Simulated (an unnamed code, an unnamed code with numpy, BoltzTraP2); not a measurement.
# GeF2 (invented, rutile type): deformation potentials from strained cells

Wanted: volume and shear deformation potentials of GeF2 (invented, rutile type), with elastic constants from the same runs. The cell was relaxed beforehand at this level; its volume lies 31.2 % over that of the starting entry.

Main program and level: unnamed code; DFT PBEsol, scalar-relativistic, plane waves, PAW.

This is a report of a sequence of runs, with most program output left out.

**1. Set-up**

The structure is tetragonal, space group P4_2/mnm (No. 136). Conventional cell: a = 5.163 Å, b = 5.163 Å, c = 3.492 Å, α = 90.00°, β = 90.00°, γ = 90.00°. Nearest to Ge lie 6 F at 2.21 to 2.26 Å. F has 3 Ge at 2.21 to 2.26 Å nearest. Farther neighbours and most contacts between anions are not listed.

**2. Tight relaxation**

The runs that follow take small differences, which need a base closer to rest than an ordinary relaxation gives.

File input.yaml:

```yaml
crystal:
  lattice:
    - [5.1632894328, 0.0, 0.0]
    - [0.0, 5.1632894328, 0.0]
    - [0.0, 0.0, 3.4919052623]
  atoms:
    - { symbol: Ge, position: [0.0, 0.0, 0.0] }
    - { symbol: Ge, position: [0.5, 0.5, 0.5] }
    - { symbol: F, position: [0.3024335637, 0.3024335637, 0.0] }
    - { symbol: F, position: [0.6975664363, 0.6975664363, 0.0] }
    - { symbol: F, position: [0.8024335637, 0.1975664363, 0.5] }
    - { symbol: F, position: [0.1975664363, 0.8024335637, 0.5] }
kpoints:
  mp_grid: { grid: [6, 6, 8] }
hamiltonian:
  xc: pbesol
scf:
  occupations: { method: fixed }
output:
  forces: true
  stress: true
  eigenvalues: true
relax:
  adjacent_minimum: "off"
  f_tol: 0.001
  max_steps: 60
  cell: { stress_tol: 0.01 }
```

Started as:

```bash
dft run input.yaml --threads 4 --pin off --max-ram 9216MiB --backend cpu --events-out ev --progress --plain --runs-dir out
```

The job ended after 3.1 s (4 threads of Intel Xeon 6975P-C (Granite Rapids), shared host; peak memory 0.52 GiB).

Little changed from the start: no atom moved by 0.005 Å and no cell edge by 0.1 %.

This step gave:

| Item | Value |
| --- | --- |
| free energy | -11709.0765 eV |
| pressure | 0.005456 GPa |
| energy per atom | -1951.5128 eV |
| volume per atom | 15.52 Å³ |
| VBM k | 0, 0, 0.25 |
| CBM k | 0, 0, 0 |
| gap on the ground-state mesh | 2.776 eV |
| direct gap on the ground-state mesh | 2.876 eV |

**3. Effective masses**

The curvature is taken from levels at small steps around each extremum, in 13 directions and at two step lengths.

File input.yaml:

```yaml
crystal:
  lattice:
    - [5.1633829729, 0.0, 0.0]
    - [0.0, 5.1633829729, 0.0]
    - [0.0, 0.0, 3.4927424913]
  atoms:
    - { symbol: Ge, position: [0.0, 0.0, 0.0] }
    - { symbol: Ge, position: [0.5, 0.5, 0.5] }
    - { symbol: F, position: [0.3024637504, 0.3024637504, 0.0] }
    - { symbol: F, position: [0.6975362496, 0.6975362496, 0.0] }
    - { symbol: F, position: [0.8024637504, 0.1975362496, 0.5] }
    - { symbol: F, position: [0.1975362496, 0.8024637504, 0.5] }
kpoints:
  mp_grid: { grid: [6, 6, 8] }
hamiltonian:
  xc: pbesol
scf:
  occupations: { method: gaussian, width: 0.01 }
  n_extra_bands: 12
output:
  eigenvalues: true
  eigenstates:
    kpoints:
      - [0.0, 0.0, 0.0]
      - [0.006574223, 0.0, 0.0]
      - [0.0, 0.006574223, 0.0]
      - [0.0, 0.0, 0.004447098]
      - [0.004648678, 0.004648678, 0.0]
      - [0.004648678, -0.004648678, 0.0]
      - [0.004648678, 0.0, 0.003144573]
      - [0.004648678, 0.0, -0.003144573]
      [... 151 more points cut here ...]
checkpoint:
  read: start.run
  write: ck
  compress: false
  write_wavefunctions: false
  write_every: 100000
```

The job ended after 3.1 s (4 threads; peak memory 0.58 GiB).

This step gave:

| Property | Result |
| --- | --- |
| free energy | -11709.0767 eV |
| gap | 2.770 eV |
| least direct gap at the extrema | 2.876 eV |

Principal masses from central differences at 0.008 and 0.03 1/Å; none where several bands meet, where no mass tensor could be fitted or where the gap at the point is too small for a parabola. Band extrema:

| band | point | k1 | k2 | k3 | valleys in the zone | degeneracy | E - E_VBM (eV) | direct gap there (eV) | m1 (m_e) | m2 (m_e) | m3 (m_e) | DOS mass of one valley (m_e) | conductivity mass (m_e) | non-parabolicity (1/eV) |
| --- | --- | --- | --- | --- | --- | --- | --- | --- | --- | --- | --- | --- | --- | --- |
| conduction | Γ | 0 | 0 | 0 | 1 | 2 | 2.77 | 2.876 | - | - | - | - | - | - |
| conduction | (0.25,0.25,-0.5) | 0.2467 | 0.2467 | -0.5 | 4 | 1 | 3.204 | 3.808 | 0.292 | 0.824 | 14.8 | 1.53 | 0.638 | - |
| valence | Γ-Z 0.45 | 0 | 0 | 0.2227 | 2 | 1 | 0 | 3.727 | 1.02 | 1.02 | 1.83 | 1.24 | 1.2 | - |

The refined gap is 2.770 eV, 6 meV under the value on the ground-state mesh, which misses an extremum.

**4. Strained cell: uniform, +0.5 %**

Uniform scaling of the cell gives the volume potentials and the stiffness against it.

The cell differs from the one that the last finished run ended in (a 5.163 → 5.189 Å, b 5.163 → 5.189 Å, c 3.493 → 3.510 Å).

File input.yaml:

```yaml
crystal:
  lattice:
    - [5.1891998878, 0.0, 0.0]
    - [0.0, 5.1891998878, 0.0]
    - [0.0, 0.0, 3.5102062038]
  atoms:
    - { symbol: Ge, position: [0.0, 0.0, 0.0] }
    - { symbol: Ge, position: [0.5, 0.5, 0.5] }
    - { symbol: F, position: [0.3024637504, 0.3024637504, 0.0] }
    - { symbol: F, position: [0.6975362496, 0.6975362496, 0.0] }
    - { symbol: F, position: [0.8024637504, 0.1975362496, 0.5] }
    - { symbol: F, position: [0.1975362496, 0.8024637504, 0.5] }
kpoints:
  mp_grid: { grid: [4, 4, 6] }
hamiltonian:
  xc: pbesol
scf:
  occupations: { method: gaussian, width: 0.01 }
  n_extra_bands: 9
output:
  forces: true
  stress: true
  eigenvalues: true
  eigenstates:
    kpoints:
      - [0.0, 0.0, 0.0]
      - [-0.246707112, -0.246669687, 0.5]
      - [-0.246707112, 0.246669687, 0.5]
      - [0.0, 0.0, -0.222746114]
  write_potential: true
  volumetric_format: npy
relax:
  adjacent_minimum: "off"
  f_tol: 0.002
  max_steps: 30
```

Wall time 1.9 s (4 threads); peak memory 0.48 GiB.

No atom moved by 0.005 Å in the relaxation.

A gap read on the k-mesh alone can miss the band edges.

From the run's Fermi level; bands 1 to 28 are filled. Levels at the listed points:

| k1 | k2 | k3 | band 26 (eV) | band 27 (eV) | band 28 (eV) | band 29 (eV) | band 30 (eV) | band 31 (eV) |
| --- | --- | --- | --- | --- | --- | --- | --- | --- |
| 0 | 0 | 0 | -4.802 | -4.508 | -1.508 | 1.419 | 1.419 | 4.185 |
| -0.2467 | -0.2467 | 0.5 | -4.905 | -2.325 | -1.981 | 1.841 | 3.226 | 3.944 |
| -0.2467 | 0.2467 | 0.5 | -4.905 | -2.325 | -1.981 | 1.841 | 3.226 | 3.944 |
| 0 | 0 | -0.2227 | -4.641 | -3.924 | -1.4 | 2.359 | 2.359 | 3.296 |

The pressure is -1.10 GPa.

**5. Strained cell: uniform, -0.5 %**

The opposite sign, so that central differences cancel the even orders.

The cell differs from the one that the last finished run ended in (a 5.189 → 5.138 Å, b 5.189 → 5.138 Å, c 3.510 → 3.475 Å).

input.yaml: that of step 4 with these lines changed.

```diff
@@ -2,5 +2,5 @@
   lattice:
-    - [5.1891998878, 0.0, 0.0]
-    - [0.0, 5.1891998878, 0.0]
-    - [0.0, 0.0, 3.5102062038]
+    - [5.1375660581, 0.0, 0.0]
+    - [0.0, 5.1375660581, 0.0]
+    - [0.0, 0.0, 3.4752787789]
   atoms:
```

Wall time 1.9 s (4 threads); peak memory 0.47 GiB.

Hardly anything moved in the relaxation; the energy changed by under 0.2 meV an atom.

From the run's Fermi level; bands 1 to 28 are filled. Levels at the listed points:

| k1 | k2 | k3 | band 26 (eV) | band 27 (eV) | band 28 (eV) | band 29 (eV) | band 30 (eV) | band 31 (eV) |
| --- | --- | --- | --- | --- | --- | --- | --- | --- |
| 0 | 0 | 0 | -5.02 | -4.715 | -1.457 | 1.369 | 1.369 | 4.194 |
| -0.2467 | -0.2467 | 0.5 | -5.136 | -2.338 | -1.975 | 1.817 | 3.229 | 4.021 |
| -0.2467 | 0.2467 | 0.5 | -5.136 | -2.338 | -1.975 | 1.817 | 3.229 | 4.021 |
| 0 | 0 | -0.2227 | -4.858 | -4.014 | -1.352 | 2.342 | 2.342 | 3.283 |

The pressure is 1.20 GPa.

**6. Strained cell: along x, +0.5 %**

A stretch along x gives the potentials and stresses for that axis.

The cell differs from the one that the last finished run ended in (a 5.138 → 5.189 Å, b 5.138 → 5.163 Å, c 3.475 → 3.493 Å).

input.yaml: that of step 5 with these lines changed.

```diff
@@ -2,5 +2,5 @@
   lattice:
-    - [5.1375660581, 0.0, 0.0]
-    - [0.0, 5.1375660581, 0.0]
-    - [0.0, 0.0, 3.4752787789]
+    - [5.1891998878, 0.0, 0.0]
+    - [0.0, 5.1633829729, 0.0]
+    - [0.0, 0.0, 3.4927424913]
   atoms:
```

It took 1.7 s on 4 threads; peak memory 0.49 GiB; 6 s of CPU time.

Hardly anything moved in the relaxation; the energy changed by under 0.2 meV an atom.

From the run's Fermi level; bands 1 to 28 are filled. Levels at the listed points:

| k1 | k2 | k3 | band 26 (eV) | band 27 (eV) | band 28 (eV) | band 29 (eV) | band 30 (eV) | band 31 (eV) |
| --- | --- | --- | --- | --- | --- | --- | --- | --- |
| 0 | 0 | 0 | -4.874 | -4.582 | -1.487 | 1.4 | 1.404 | 4.195 |
| -0.2467 | -0.2467 | 0.5 | -4.988 | -2.337 | -1.988 | 1.821 | 3.211 | 3.962 |
| -0.2467 | 0.2467 | 0.5 | -4.988 | -2.337 | -1.988 | 1.821 | 3.211 | 3.962 |
| 0 | 0 | -0.2227 | -4.718 | -3.958 | -1.383 | 2.35 | 2.359 | 3.287 |

**7. Strained cell: along x, -0.5 %**

The cell differs from the one that the last finished run ended in (a 5.189 → 5.138 Å).

input.yaml: that of step 6 with these lines changed.

```diff
@@ -2,3 +2,3 @@
   lattice:
-    - [5.1891998878, 0.0, 0.0]
+    - [5.1375660581, 0.0, 0.0]
     - [0.0, 5.1633829729, 0.0]
```

It took 1.7 s on 4 threads; peak memory 0.49 GiB.

No atom moved by 0.005 Å in the relaxation.

From the run's Fermi level; bands 1 to 28 are filled. Levels at the listed points:

| k1 | k2 | k3 | band 26 (eV) | band 27 (eV) | band 28 (eV) | band 29 (eV) | band 30 (eV) | band 31 (eV) |
| --- | --- | --- | --- | --- | --- | --- | --- | --- |
| 0 | 0 | 0 | -4.932 | -4.638 | -1.475 | 1.386 | 1.39 | 4.184 |
| -0.2467 | -0.2467 | 0.5 | -5.049 | -2.327 | -1.969 | 1.838 | 3.242 | 4.005 |
| -0.2467 | 0.2467 | 0.5 | -5.049 | -2.327 | -1.969 | 1.838 | 3.242 | 4.005 |
| 0 | 0 | -0.2227 | -4.778 | -3.979 | -1.367 | 2.344 | 2.353 | 3.292 |

**8. Strained cell: along z, +0.5 %**

A stretch along z gives the potentials and stresses for that axis.

The cell differs from the one that the last finished run ended in (a 5.138 → 5.163 Å, c 3.493 → 3.510 Å).

input.yaml: that of step 7 with these lines changed.

```diff
@@ -2,5 +2,5 @@
   lattice:
-    - [5.1375660581, 0.0, 0.0]
+    - [5.1633829729, 0.0, 0.0]
     - [0.0, 5.1633829729, 0.0]
-    - [0.0, 0.0, 3.4927424913]
+    - [0.0, 0.0, 3.5102062038]
   atoms:
```

It took 2 s on 4 threads; peak memory 0.48 GiB.

From the run's Fermi level; bands 1 to 28 are filled. Levels at the listed points:

| k1 | k2 | k3 | band 26 (eV) | band 27 (eV) | band 28 (eV) | band 29 (eV) | band 30 (eV) | band 31 (eV) |
| --- | --- | --- | --- | --- | --- | --- | --- | --- |
| 0 | 0 | 0 | -4.858 | -4.563 | -1.497 | 1.405 | 1.405 | 4.175 |
| -0.2467 | -0.2467 | 0.5 | -4.966 | -2.315 | -1.963 | 1.858 | 3.256 | 3.987 |
| -0.2467 | 0.2467 | 0.5 | -4.966 | -2.315 | -1.963 | 1.858 | 3.256 | 3.987 |
| 0 | 0 | -0.2227 | -4.7 | -3.944 | -1.385 | 2.353 | 2.353 | 3.302 |

**9. Strained cell: along z, -0.5 %**

The cell differs from the one that the last finished run ended in (c 3.510 → 3.475 Å).

input.yaml: that of step 8 with these lines changed.

```diff
@@ -4,3 +4,3 @@
     - [0.0, 5.1633829729, 0.0]
-    - [0.0, 0.0, 3.5102062038]
+    - [0.0, 0.0, 3.4752787789]
   atoms:
```

Run time: 2 s. Hardware: 4 threads; peak memory 0.47 GiB.

From the run's Fermi level; bands 1 to 28 are filled. Levels at the listed points:

| k1 | k2 | k3 | band 26 (eV) | band 27 (eV) | band 28 (eV) | band 29 (eV) | band 30 (eV) | band 31 (eV) |
| --- | --- | --- | --- | --- | --- | --- | --- | --- |
| 0 | 0 | 0 | -4.963 | -4.659 | -1.468 | 1.383 | 1.383 | 4.203 |
| -0.2467 | -0.2467 | 0.5 | -5.073 | -2.351 | -1.996 | 1.798 | 3.194 | 3.981 |
| -0.2467 | 0.2467 | 0.5 | -5.073 | -2.351 | -1.996 | 1.798 | 3.194 | 3.981 |
| 0 | 0 | -0.2227 | -4.798 | -3.995 | -1.368 | 2.349 | 2.349 | 3.276 |

**10. Deformation potentials**

Levels of different cells share no zero. Differences between bands need none; single edges are taken against the potential at the nuclei and a deep semicore band.

This step: DFT PBEsol, scalar-relativistic, plane waves, PAW (unnamed code with numpy post-processing).

This step gave:

```
modulus for uniform scaling (Voigt)     : 76.9 GPa
conduction volume potential             : -0.856 eV, from the deepest semicore band
valence volume potential                : -4.154 eV, from the deepest semicore band
longitudinal constants                  : 81, 81, 118.1 GPa, along x, y and z of the run's Cartesian frame, ions relaxed
effective acoustic potentials           : 1.91, 5.17 eV, electrons and holes, as the scattering model takes them: the volume part, with a shear part where a uniaxial potential or b and d were obtained; below cubic symmetry the r.m.s. over the strain directions that were run, each counted once
bulk modulus                            : 74.4 GPa
volume deformation potential of the gap : 3.298 eV, dE_gap/dlnV
pressure coefficient of the gap         : -41.3 meV/GPa
```

Central differences at +-0.005; hydro per unit volume strain; mean over a degenerate set; potential at the nuclei: smooth potential under a Gaussian of 0.2 Å, mean over atoms; neither reference gives absolute potentials. Deformation, by row:

| strain | band | point | kx (Å⁻¹) | ky (Å⁻¹) | kz (Å⁻¹) | dE/d(strain), from the electrostatic potential at the nuclei (eV) | the same from the deepest semicore band (eV) | lowest branch less the mean (eV) | highest branch less the mean (eV) |
| --- | --- | --- | --- | --- | --- | --- | --- | --- | --- |
| hydro | conduction | Γ | 0 | 0 | 0 | -3.504 | -0.856 | 0 | 0 |
| hydro | conduction | (0.25,0.25,-0.5) | -0.3 | -0.3 | -0.899 | -4.415 | -1.767 | - | - |
| hydro | valence | Γ-Z 0.45 | 0 | 0 | -0.401 | -6.802 | -4.154 | - | - |
| xx | conduction | Γ | 0 | 0 | 0 | -2.4 | 0.054 | -0.407 | 0.407 |
| xx | conduction | (0.25,0.25,-0.5) | -0.3 | -0.3 | -0.899 | -5.57 | -3.116 | - | - |
| xx | valence | Γ-Z 0.45 | 0 | 0 | -0.401 | -5.386 | -2.932 | - | - |
| zz | conduction | Γ | 0 | 0 | 0 | -5.695 | -2.671 | 0 | 0 |
| zz | conduction | (0.25,0.25,-0.5) | -0.3 | -0.3 | -0.899 | -1.965 | 1.059 | - | - |
| zz | valence | Γ-Z 0.45 | 0 | 0 | -0.401 | -9.719 | -6.695 | - | - |

One per cent more volume, by uniform scaling, moves the gap of 2.77 eV by +33 meV.

**11. Results**

```json
{
  "modulus for uniform scaling (Voigt)": "76.9 GPa",
  "conduction volume potential": "-0.856 eV, from the deepest semicore band",
  "valence volume potential": "-4.154 eV, from the deepest semicore band",
  "longitudinal constants": "81, 81, 118.1 GPa, along x, y and z of the run's Cartesian frame, ions relaxed",
  "effective acoustic potentials": "1.91, 5.17 eV, electrons and holes, as the scattering model takes them: the volume part, with a shear part where a uniaxial potential or b and d were obtained; below cubic symmetry the r.m.s. over the strain directions that were run, each counted once",
  "bulk modulus": "74.4 GPa",
  "volume deformation potential of the gap": "3.298 eV, dE_gap/dlnV",
  "pressure coefficient of the gap": "-41.3 meV/GPa"
}
```

In words: The gap changes by 3.30 eV per unit of uniform volume strain, and by -41 meV per GPa of hydrostatic pressure. Uniform shrinking of the cell narrows the gap. Differences between bands need no reference. Shifts of a single edge depend on the reference, and neither one used here is absolute. Spin–orbit coupling is left out, which can shift and split bands of the heavier elements. The structure was built on a prototype and is not known to exist; its stability against other structures was not tested. A zone-centre mode is imaginary: this structure is unstable and would distort. Heavy hole masses rest on level differences of a few meV, which the changing plane-wave count disturbs at this cutoff; they can be off by a quarter. Below cubic symmetry pressure strains the axes unequally, so the pressure coefficient is built from the potentials along the axes and differs from −a/B.

[Launcher and loader lines and one remark on files are left out of these logs.]

[Logs are printed without paths, hosts, clocks, repeated set-up lines and the standing remarks that a program may print on its own settings, such as how far it seeks lower states.]

[Hosts, paths, dates, database ids (printed as entryN), source tags and the programs' standing remarks are cut or masked in the printed files.]
